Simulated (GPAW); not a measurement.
# Quasiparticle gap of YAs (honeycomb monolayer) in GPAW

Wanted: ground state, empty states, screening and self-energy for YAs (honeycomb monolayer).

Calculated with GPAW 26.7.0; LDA and many-body steps on it, plane waves.

## 1. The structure

The cell holds 2 atoms: 1 Y and 1 As. Its edges and angles: a = 4.895 Å, b = 4.895 Å, c = 11.400 Å, α = 90.0°, β = 90.0°, γ = 120.0°. Vacuum lies along c.

The start is a generated structure, not a measured one.

## 2. Relaxation

This step: GPAW 26.7.0; DFT, LDA, plane waves, PAW.

A relaxation at this level of theory: leftover forces would pass straight into the levels.

run.py

```python
import json
import numpy as np
from gpaw.mpi import world
from ase import Atoms
from ase.constraints import FixSymmetry
from ase.filters import FrechetCellFilter
from ase.optimize import BFGS
from gpaw import GPAW, PW, FermiDirac

atoms = Atoms(['Y', 'As'],
    cell=[[4.8949266863, 0.0000000000, 0.0000000000],
      [-2.4474633432, 4.2391308600, 0.0000000000],
      [0.0000000000, 0.0000000000, 11.4000000000]],
    scaled_positions=[[0.3333333333, 0.6666666667, 0.4824561404],
      [0.6666666667, 0.3333333333, 0.5175438596]],
    pbc=(True, True, False))
atoms.set_constraint(FixSymmetry(atoms))
atoms.calc = GPAW(mode=PW(550),
    xc='LDA',
    kpts={'size': (6, 6, 1), 'gamma': True},
    occupations=FermiDirac(0.02),
    convergence={'density': 1e-5},
    txt='relax.txt')
steps = []
opt = BFGS(FrechetCellFilter(atoms, mask=[1, 1, 0, 0, 0, 1]), logfile='bfgs.log')
opt.attach(lambda: steps.append([atoms.get_potential_energy(), atoms.cell[:], atoms.positions.copy(), atoms.get_forces()]))
converged = opt.run(fmax=0.03, steps=50)
res = {'converged': bool(converged), 'steps': steps, 'cell': atoms.cell[:], 'frac': atoms.get_scaled_positions()}

if world.rank == 0:
    with open('result.json', 'w') as f:
        json.dump(res, f, default=lambda x: x.tolist())
```

Started as:

```bash
$ mpirun -n 4 gpaw python run.py
```

Numbers of over 12 decimals in the logs are rounded to 6 here.

The log of the run:

```text
Step     Time          Energy          fmax
BFGS:    0       -10.613002        2.519108
BFGS:    1       -10.781476        1.961827
BFGS:    2       -10.979256        0.641925
[...]
BFGS:    8       -10.999650        0.089331
BFGS:    9       -11.000812        0.005631
```

Elapsed: 40 s, on 4 MPI ranks of Arm Neoverse V1, shared host; peak memory 1 GiB; 2.6 min of CPU time.

Step by step:

```csv
step,energy less that of the first step (eV),largest force (eV/Å)
1,0.0000,0.5401
2,-0.1685,0.4326
3,-0.3663,0.0923
4,-0.3840,0.0557
5,-0.3844,0.0369
6,-0.3844,0.0348
7,-0.3848,0.0224
8,-0.3854,0.0100
9,-0.3866,0.0001
10,-0.3878,0.0022
```

The atoms that moved most (Å):

```csv
atom,dx,dy,dz,length
Y1,0.000,0.000,0.130,0.130
As2,0.000,0.000,-0.130,0.130
```

The relaxed structure:

```cif
data_structure
_symmetry_space_group_name_H-M 'P 1'
_symmetry_Int_Tables_number 1
_cell_length_a 4.6046
_cell_length_b 4.6046
_cell_length_c 11.4000
_cell_angle_alpha 90.000
_cell_angle_beta 90.000
_cell_angle_gamma 120.000
_cell_volume 209.33
loop_
_atom_site_label
_atom_site_type_symbol
_atom_site_fract_x
_atom_site_fract_y
_atom_site_fract_z
_atom_site_occupancy
Y1 Y 0.33333 0.66667 0.49389 1
As2 As 0.66667 0.33333 0.50614 1
```

## 3. Ground state

The ground-state density comes first.

run.py

```python
import json
import numpy as np
from gpaw.mpi import world
from ase import Atoms
from gpaw import GPAW, PW, FermiDirac

atoms = Atoms(['Y', 'As'],
    cell=[[4.6046168442, 0.0000000000, 0.0000000000],
      [-2.3023084221, 3.9877151618, 0.0000000000],
      [0.0000000000, 0.0000000000, 11.4000000000]],
    scaled_positions=[[0.3333333333, 0.6666666667, 0.4938902014],
      [0.6666666667, 0.3333333333, 0.5061398416]],
    pbc=(True, True, False))
calc = GPAW(mode=PW(450),
    xc='LDA',
    kpts={'size': (9, 9, 1), 'gamma': True},
    occupations=FermiDirac(0.001),
    nbands=-7,
    convergence={'density': 1e-6, 'bands': -3},
    maxiter=100,
    txt='gs.txt')
atoms.calc = calc
res = {'energy': atoms.get_potential_energy()}
kpts = calc.get_ibz_k_points()
res['kpts'] = kpts
res['eigenvalues'] = [calc.get_eigenvalues(kpt=k) for k in range(len(kpts))]
res['n_electrons'] = calc.get_number_of_electrons()
calc.write('gs.gpw')

if world.rank == 0:
    with open('result.json', 'w') as f:
        json.dump(res, f, default=lambda x: x.tolist())
```

Started as:

```bash
$ mpirun -n 4 gpaw python run.py
```

The log of the run:

```text
__  _  _
 | _ |_)|_||  |
 |__||  | ||/\| - 26.7.0

Input parameters:
  mode=PW(ecut=450.000000),
  convergence={'density': 1e-06, 'bands': -3},
  kpts=MonkhorstPack(size=(9, 9, 1), gamma=True),
  maxiter=100,
  nbands=-7,
  occupations=Occupations(name='fermi-dirac', width=0.001, fixmagmom=False),
  xc=XC(name='LDA')
  [... matrices ...]
Diagonalizing LCAO Hamiltonian
Converting LCAO to pw mode

        Y   As

Atoms  # Å, Bohr magnetons
|   | symbol |         x |        y |        z |    initial magnetic moments |
| 0 |      Y | -0.000000 | 2.658477 | 5.630348 | ( 0.0000,  0.0000,  0.0000) |
| 1 |     As |  2.302308 | 1.329238 | 5.769994 | ( 0.0000,  0.0000,  0.0000) |

Unit cell  # Å
| periodic |         x |        y |         z |   lengths |     angles |
|      yes |  4.604617 | 0.000000 |  0.000000 |  4.604617 |  90.000000 |
|      yes | -2.302308 | 3.987715 |  0.000000 |  4.604617 |  90.000000 |
|       no |  0.000000 | 0.000000 | 11.400000 | 11.400000 | 120.000000 |

Number of symmetries: 6
Symmetry operations  # r_c * U_cc + t_c -> r_c
|   | kind |            matrix            |
| 0 |  σ   |  1, 1, 0,  0,-1, 0,  0, 0, 1 |
| 1 |  E   |  1, 0, 0,  0, 1, 0,  0, 0, 1 |
| 2 |  C3  |  0, 1, 0, -1,-1, 0,  0, 0, 1 |
| 3 |  σ   |  0,-1, 0, -1, 0, 0,  0, 0, 1 |
| 4 |  σ   | -1, 0, 0,  1, 1, 0,  0, 0, 1 |
| 5 |  C3  | -1,-1, 0,  1, 0, 0,  0, 0, 1 |

BZ-sampling:
  Number of BZ points: 81
  Number of IBZ points: 12

  Monkhorst-Pack size: [9, 9, 1]
  Monkhorst-Pack shift: [0, 0, 0]

K-points  # in reciprocal-cell coordinates
|     |                                coordinates |     weight |
|   0 | (  0.00000000,   0.00000000,   0.00000000) | 0.01234568 |
|   1 | (  0.11111111,   0.00000000,   0.00000000) | 0.07407407 |
|   2 | (  0.22222222,  -0.11111111,   0.00000000) | 0.07407407 |
|   3 | (  0.22222222,   0.00000000,   0.00000000) | 0.07407407 |
|   4 | (  0.33333333,  -0.11111111,   0.00000000) | 0.14814815 |
|   5 | (  0.33333333,   0.00000000,   0.00000000) | 0.07407407 |
|   6 | (  0.33333333,   0.33333333,   0.00000000) | 0.02469136 |
|   7 | (  0.44444444,  -0.22222222,   0.00000000) | 0.07407407 |
|   8 | (  0.44444444,  -0.11111111,   0.00000000) | 0.14814815 |
|   9 | (  0.44444444,   0.00000000,   0.00000000) | 0.07407407 |
| ... |                                            |            |
|  11 | (  0.44444444,   0.44444444,   0.00000000) | 0.07407407 |

Plane wave coefficients: 4560
Cutoff: 450.000000 eV

Spin-components: 1 (collinear spins)
Bands:           15
Projectors:      11
Spin-degeneracy: 2
Datatype:        complex128

  Storage: CPU
  Wave functions: 12_951_360 bytes (3_237_840 per core)
  Projectors: 18_995_328 bytes (4_748_832 per core)
  [... matrices ...]
Parallelization:
  kpt:    4
  domain: 1
  band:   1

Density:
  Valence electrons: 16.0
  Components: 1
  Grid points: [24 24 56]
  Charge: 0.0  # |e|

Potential:
  Grid points: [24 24 56]

species:
  Y:
    name:    Yttrium
    Z:       39.0
    valence: 11
    core:    28
    charge:  0.0  # [|e|]
    compensation charges:
      type: gauss
      rc: 0.40  # [Å]
      lmax: 2
    cutoffs:
      filter: 2.39  # [Å]
      core: 1.70  # [Å]
    projectors
    | kind |    occ | energy [eV] | rcut [Å] |
    |   4s |  2.000 |     -47.976 |    1.328 |
    |   5s |  2.000 |      -4.228 |    1.328 |
    |   4p |  6.000 |     -27.951 |    1.318 |
    |   5p |  0.000 |      -1.496 |    1.318 |
    |   4d |  1.000 |      -2.645 |    1.286 |
    |    d |        |      24.567 |    1.286 |

    Using partial waves for Y as LCAO basis

  As:
    name:    Arsenic
    Z:       33.0
    valence: 5
    core:    28
    charge:  0.0  # [|e|]
    compensation charges:
      type: gauss
      rc: 0.33  # [Å]
      lmax: 2
    cutoffs:
      filter: 1.87  # [Å]
      core: 2.96  # [Å]
    projectors
    | kind |    occ | energy [eV] | rcut [Å] |
    |   4s |  2.000 |     -14.691 |    1.058 |
    |   4p |  3.000 |      -5.342 |    1.058 |
    |    s |        |      12.520 |    1.058 |
    |    p |        |      21.869 |    1.058 |
    |    d |        |       0.000 |    1.058 |

    Using partial waves for As as LCAO basis

Reference energy: -153407.794247  # eV

eigensolver:
  PPCG
  Converge bands: -3
  niter=2

density mixing:
  MSR1-Mixer
  Pratt-step length: 0.05
  Maximum mixing coefficient: 0.75
  Old densities: 10
  SVD Regularization: 0.005
  Good broyden scale: 1.0
  Trust region scale: 1.0
  Backstep threshold: 4.0
  History deletion threshold: 6.0
  Fourier metric: weight=20.0, sigma=0.015

occupation numbers:
  Fermi-Dirac:
    width: 0.0010  # eV

poisson solver:
  ecut: 3600.000000  # eV

xc functional:
  name: None

Initialization done in: 0.865 s

convergence criteria:
- Maximum integral of absolute [dens]ity change: 1e-06 electrons / valence electron
- Maximum [total energy] change in last 3 cyles: 0.0005 eV / valence electron
- Maximum integral of absolute [eigenst]ate change: 4e-08 eV^2 / valence electron
maximum number of iterations: 100

SCF iterations
|iter     |     time |      energy | eigst |  dens |
|iter:   1|  |  -12.272262 | +0.26 |       |
|iter:   2|  |  -11.991353 | -1.24 | -0.83 |
|iter:   3|  |  -11.001566 | -0.58 | -0.88 |
|iter:   4|  |  -10.990293 | -1.86 | -1.46 |
|iter:   5|  |  -10.990246 | -2.08 | -1.83 |
|iter:   6|  |  -10.990463c| -3.41 | -2.55 |
|iter:   7|  |  -10.990474c| -3.86 | -3.02 |
|iter:   8|  |  -10.990474c| -4.35 | -3.39 |
|iter:   9|  |  -10.990474c| -4.76 | -4.04 |
|iter:  10|  |  -10.990474c| -5.27 | -4.65 |
|iter:  11|  |  -10.990474c| -5.73 | -5.50 |
|iter:  12|  |  -10.990474c| -6.19 | -6.06c|
|iter:  13|  |  -10.990474c| -6.64 | -6.73c|
|iter:  14|  |  -10.990474c| -7.06 | -7.31c|
|iter:  15|  |  -10.990474c| -7.62c| -7.67c|

Converged in 15 steps
SCF loop duration: 4.687 s (0.312 s/step)
Energy contributions relative to reference atoms: (reference = -153407.794247)
  [... matrices ...]
Energy contributions:
  Kinetic:          16.315329
  Coulomb:         -15.269448
  Zero:             -0.192841
  External:          0.000000
  Xc:              -11.843515
  Entropy:          -0.000000
  Spinorbit:         0.000000
  ----------------------------
  Free energy:     -10.990474
  Extrapolated:    -10.990474

dipole moment: (-2.428674, 1.402190, -0.086173)  # |e|*Ang

Fermi level: -2.078
Eigenvalues  # (at kpt = [0.000, 0.000, 0.000])
| band index |      eig [eV] | occ [0-2] |
|          0 |       -44.326 |     2.000 |
|          1 |       -24.618 |     2.000 |
|          2 |       -24.266 |     2.000 |
|          3 |       -24.266 |     2.000 |
|          4 |       -11.123 |     2.000 |
|          5 |        -3.212 |     2.000 |
|          6 |        -3.212 |     2.000 |
|          7 |        -2.468 |     2.000 |
|          8 |        -0.599 |     0.000 |
|          9 |         0.895 |     0.000 |
|         10 |         0.895 |     0.000 |
|         11 |         1.872 |     0.000 |
|         12 |         2.441 |     0.000 |
|         13 |         2.592 |     0.000 |
|         14 |         4.715 |     0.000 |

Gap: 1.523 eV
Transition (v -> c):
  (s=0, k=9, n=7, [0.44, 0.00, 0.00]) -> (s=0, k=0, n=8, [0.00, 0.00, 0.00])
Direct/indirect transitions are different
Direct gap: 1.869 eV
Transition at: (s=0, k=0, n=7, [0.00, 0.00, 0.00])
vacuum-level: 2.571  # V
# Writing to gs.gpw (mode='')
  [... matrices ...]
```

It took 7.3 s on 4 MPI ranks; peak memory 0.74 GiB.

This step gave:

```yaml
total_energy: -10.99 eV
gap: 1.523 eV
k_of_the_valence_top: 0.4444, 0, 0
k_of_the_conduction_bottom: 0, 0, 0
least_direct_gap: 1.869 eV
```

The gap is indirect, with the least direct gap 0.35 eV higher.

## 4. Empty states on the mesh, 6×6×1 mesh, 350 bands

The sums over transitions need many empty states on a uniform mesh; this step solves for them.

run.py

```python
import json
import numpy as np
from gpaw.mpi import world
from gpaw import GPAW

calc = GPAW('gs.gpw').fixed_density(kpts={'size': (6, 6, 1), 'gamma': True},
    parallel={'domain': 1, 'band': 1},
    txt='nscf.txt')
calc.diagonalize_full_hamiltonian(nbands=350)
calc.write('full.gpw', mode='all')
res = {}
kpts = calc.get_ibz_k_points()
res['kpts'] = kpts
res['eigenvalues'] = [calc.get_eigenvalues(kpt=k) for k in range(len(kpts))]
res['n_electrons'] = calc.get_number_of_electrons()

if world.rank == 0:
    with open('result.json', 'w') as f:
        json.dump(res, f, default=lambda x: x.tolist())
```

Started as:

```bash
$ mpirun -n 4 gpaw python run.py
```

The log of the run:

```text
Diagonalizing LCAO Hamiltonian
Converting LCAO to pw mode
convergence criteria:
- Maximum integral of absolute [eigenst]ate change: 4e-08 eV^2 / valence electron
maximum number of iterations: 100

SCF iterations
|iter     |     time |      energy | eigst |  dens |
|iter:   1|  |             | +0.02 |       |
|iter:   2|  |             | -1.29 |       |
|iter:   3|  |             | -2.27 |       |
[...]
|iter:   8|  |             | -5.32 |       |
|iter:   9|  |             | -6.48 |       |
|iter:  10|  |             | -7.63c|       |
SCF steps: 10
  __  _  _
 | _ |_)|_||  |
 |__||  | ||/\| - 26.7.0

Input parameters:
  mode=PW(ecut=450.000000),
  convergence={'density': 1e-06, 'bands': -3},
  gpts=array([24, 24, 56]),
  kpts=MonkhorstPack(size=(6, 6, 1), gamma=True),
  maxiter=100,
  nbands=15,
  occupations=Occupations(name='fermi-dirac', width=0.001, fixmagmom=False),
  parallel={'domain': 1, 'band': 1},
  xc=XC(name='LDA')
Matrix size: 4497x4497
# Writing to full.gpw (mode='all')
  [... matrices ...]

timing:  # [seconds]
  Total: 163.642  # ━━━━━━━━━━━━━━━━━━━━━━━━━━━━━━━━━━━━━━━━━━━━━━━━━━━━━━━━━
```

Wall time 2.8 min (4 MPI ranks); peak memory 6.6 GiB.

This step gave:

- gap: 1.475 eV
- k of the valence top: 0.5, 0.5, 0
- k of the conduction bottom: 0, 0, 0
- least direct gap: 1.869 eV
- k points computed: 7
- lowest point of the top converged band, above the valence top: 78.6702 eV

On this mesh the gap is 1.475 eV.

## 5. Screening and self-energy, 6×6×1 mesh, 158 bands, screening to 48 eV

Now the one-shot GW correction: screening in the RPA, then the self-energy of the levels asked for.

This step: G0W0 on LDA, plane waves, PAW.

run.py

```python
import json
import numpy as np
from gpaw.mpi import world
from gpaw.response.g0w0 import G0W0

gw = G0W0('full.gpw',
    filename='gw',
    kpts=[0, 6],
    bands=(6, 10),
    ecut=48,
    nbands=158,
    truncation='2D',
    integrate_gamma='sphere',
    q0_correction=True,
    frequencies={'type': 'nonlinear', 'domega0': 0.15, 'omega2': 15.0},
    eta=0.1,
    nblocksmax=True)
gw.calculate()
res = {mode: {k: v for k, v in r.items() if k != 'sigma_eskwn'}
       for mode, r in gw.all_results.items()}

if world.rank == 0:
    with open('result.json', 'w') as f:
        json.dump(res, f, default=lambda x: x.tolist())
```

Started as:

```bash
$ mpirun -n 4 gpaw python run.py
```

The log of the run:

```text
Using integrator: PointIntegrator
NonLinearFrequencyDescriptor(from 0.000 to 91.563 eV, 174 points)
Nonperiodic BCs:  [False False  True]
Using integrator: PointIntegrator
NonLinearFrequencyDescriptor(from 0.000 to 91.563 eV, 174 points)
Nonperiodic BCs:  [False False  True]
Applying analytical 2D correction to W:
    Evaluating Gamma point contribution to W on a 15x15x1 grid
  ___  _ _ _
 |   || | | |
 | | || | | |
 |__ ||_____|
 |___|

BZ k-points: Symmetries present (total): 6

  [... matrices ...]
36 k-points: 6 x 6 x 1 Monkhorst-Pack grid + [1/12,1/12,0.000000]
7 k-points in the irreducible part of the Brillouin zone
       k-points in crystal coordinates                weights
   0:     0.00000000    0.00000000    0.00000000          1/36
   1:     0.16666667    0.00000000    0.00000000          6/36
   2:     0.33333333   -0.16666667    0.00000000          6/36
   3:     0.33333333    0.00000000    0.00000000          6/36
   4:     0.33333333    0.33333333    0.00000000          2/36
   5:     0.50000000    0.33333333    0.00000000         12/36
   6:     0.50000000    0.50000000    0.00000000          3/36

Distributing spins, k-points and bands (1 x 2 x 4) over 1 process
Number of blocks: 4

Quasi particle states:
k-points (IBZ indices): [0, 6]
Band range: (6, 10)
  [... matrices ...]
Computational parameters:
Plane wave cut-off: 48 eV
Number of bands: 158
Coulomb cutoff: 2D
Broadening: 0.1 eV

fxc modes: GW
Kernel: RPA
Using full-frequency real axis integration
Summing all q:

Calculating screened Coulomb potential
2D Coulomb truncation
NonLinearFrequencyDescriptor(from 0.000 to 91.563 eV, 174 points)
Removing empty qpoint cache files...

Calculating chi0 body with:
    Ground state adapter containing:
    Number of spins: 1
    Number of kpoints: 36
    Number of irreducible kpoints: 7
    Number of completely occupied states: 8
    Number of partially occupied states: 8
    Occupied states memory: 3.9375 M / cpu

    Linear response parametrization:
    q_c: [1.3877787807814457e-17, 1.3877787807814457e-17, 0.0]
    Number of frequency points: 174
    Planewave cutoff: 48.0
    Number of bands: 158
    Number of planewaves: 163
    Broadening (eta): 0.1
    comm.size: 4
    kncomm.size: 1
    blockcomm.size: 4

    Memory estimate of potentially large arrays:
        chi0_wGG: 17.635368 M / cpu
Integrating chi0 body.

Symmetries of q_c:
    Direct symmetries (Uq -> q): 6
    Indirect symmetries (TUq -> q): 6
In total 12 allowed symmetries.

  [... matrices ...]
7 groups of equivalent kpoints. 80.555556% reduction.

Integral kind: spectral function
Integrating chi0 head and wings.

Symmetries of q_c:
    Direct symmetries (Uq -> q): 6
    Indirect symmetries (TUq -> q): 6
In total 12 allowed symmetries.

  [... matrices ...]
7 groups of equivalent kpoints. 80.555556% reduction.

Integral kind: spectral function wings

Calculating chi0 body with:
    Ground state adapter containing:
    Number of spins: 1
    Number of kpoints: 36
    Number of irreducible kpoints: 7
    Number of completely occupied states: 8
    Number of partially occupied states: 8
[... the further q-points ...]

Results:
f:      Occupation numbers
eps:     KS-eigenvalues [eV]
vxc:     KS vxc [eV]
exx:     Exact exchange [eV]
sigma:   Self-energies [eV]
dsigma:  Self-energy derivatives
Z:       Renormalization factors
qp:      QP-energies [eV]

k-point 0 (0): (0.000, 0.000, 0.000)                GW
band       f     eps     vxc     exx   sigma  dsigma       Z      qp
                                                                   GW
   6   1.000  -3.212 -13.829 -15.960   1.609  -0.452   0.689  -3.571
   7   1.000  -2.468 -10.225 -12.251   0.983  -0.344   0.744  -3.245
   8   0.000  -0.599  -7.970  -3.752  -2.966  -0.328   0.753   0.345
   9   0.000   0.895 -13.878  -7.848  -3.893  -0.466   0.682   2.354

k-point 1 (6): (0.500, 0.500, 0.000)                GW
band       f     eps     vxc     exx   sigma  dsigma       Z      qp
                                                                   GW
   6   1.000  -2.592 -11.448 -13.104   0.860  -0.409   0.710  -3.157
   7   1.000  -2.073 -14.487 -16.231   1.257  -0.368   0.731  -2.430
   8   0.000   0.243 -10.131  -4.834  -3.692  -0.418   0.705   1.375
   9   0.000   0.425 -12.876  -7.883  -3.116  -0.384   0.723   1.781
```

Wall time 59 s (4 MPI ranks); peak memory 1.8 GiB; 3.9 min of CPU time.

Numbers from this step:

- G0W0 gap on the points computed: 2.775 eV
- least direct G0W0 gap on the computed points: 3.589 eV
- Z at the valence top: 0.7308
- Z at the conduction bottom: 0.7531
- starting gap on the mesh: 1.475 eV
- k of the valence top: 0.5, 0.5, 0
- k of the conduction bottom: 0, 0, 0

The gap on the mesh goes from 1.47 eV to 2.77 eV, a correction of +1.30 eV. The start differs from the 1.52 eV found before because the two sample other k points.

Limits: finite bands, cutoff and mesh; no spin-orbit coupling. v1 is the top filled band, c1 the lowest empty one. Levels before and after the correction, in eV, zero at the valence-band top of each column:

```csv
,conduction bottom,valence top
Kohn-Sham,1.47,0.00
G0W0,2.77,0.00
```

```csv
,level,energy (eV)
Kohn-Sham,Γ v2,-1.138
Kohn-Sham,Γ v1,-0.394
Kohn-Sham,Γ c1,1.474
Kohn-Sham,Γ c2,2.968
Kohn-Sham,(0.5 0.5 0) v2,-0.519
Kohn-Sham,(0.5 0.5 0) v1,0.000
Kohn-Sham,(0.5 0.5 0) c1,2.316
Kohn-Sham,(0.5 0.5 0) c2,2.498
G0W0,Γ v2,-1.141
G0W0,Γ v1,-0.815
G0W0,Γ c1,2.775
G0W0,Γ c2,4.783
G0W0,(0.5 0.5 0) v2,-0.727
G0W0,(0.5 0.5 0) v1,0.000
G0W0,(0.5 0.5 0) c1,3.805
G0W0,(0.5 0.5 0) c2,4.211
```

## 6. Where the time went

Times are wall times on 4 MPI ranks of Arm Neoverse V1, shared host, good to a factor of about two.

```csv
step,time,share,memory (GiB)
relaxation,40 s,14 %,1.0
ground state,7.3 s,3 %,0.74
empty states on the mesh,2.8 min,61 %,6.6
screening and self-energy,59 s,22 %,1.8
```

## 7. Results

```json
{
  "LDA gap": "1.52 eV, indirect",
  "G0W0 gap on the mesh": "2.77 eV",
  "GW settings": "6×6×1 mesh, 158 bands, screening to 48 eV, full frequency, Hilbert transform",
  "known limits": "not at the basis limit; no spin-orbit coupling"
}
```

**Reading.** G0W0 moves the gap on the mesh from 1.47 eV to 2.77 eV (+1.30 eV), with Z of 0.73 and 0.75 at the edges. Only 2 of the mesh's irreducible points were corrected, so a valley elsewhere could overtake. The dearest step here is «empty states on the mesh». Bands and cutoff are finite, so the gap is not at the basis limit. The miss can reach some tenths of an eV and take either sign; the mesh is an error of its own. These stock PAW sets were not made for GW; the filled d or f shell of As lies in the frozen core, which bears on start and correction. In the G0W0 run levels were corrected at 2 k points alone, so a gap called «on the mesh» is the least over those, and an edge elsewhere would be missed. The many-body steps are scalar-relativistic: spin-orbit coupling is not in them.

[Paths, hosts, dates, memory and timing lines, banners, echoed tables and standing remarks are left out of the program output.]

[Logs are printed without paths, hosts, clocks, repeated set-up lines and the standing remarks that a program may print on its own settings, such as how far it seeks lower states.]

[Runs of the session that timed out or met a known fault of the program may be left out.]

[Hosts, paths, dates, database ids (printed as entryN), source tags and the programs' standing remarks are cut or masked in the printed files.]
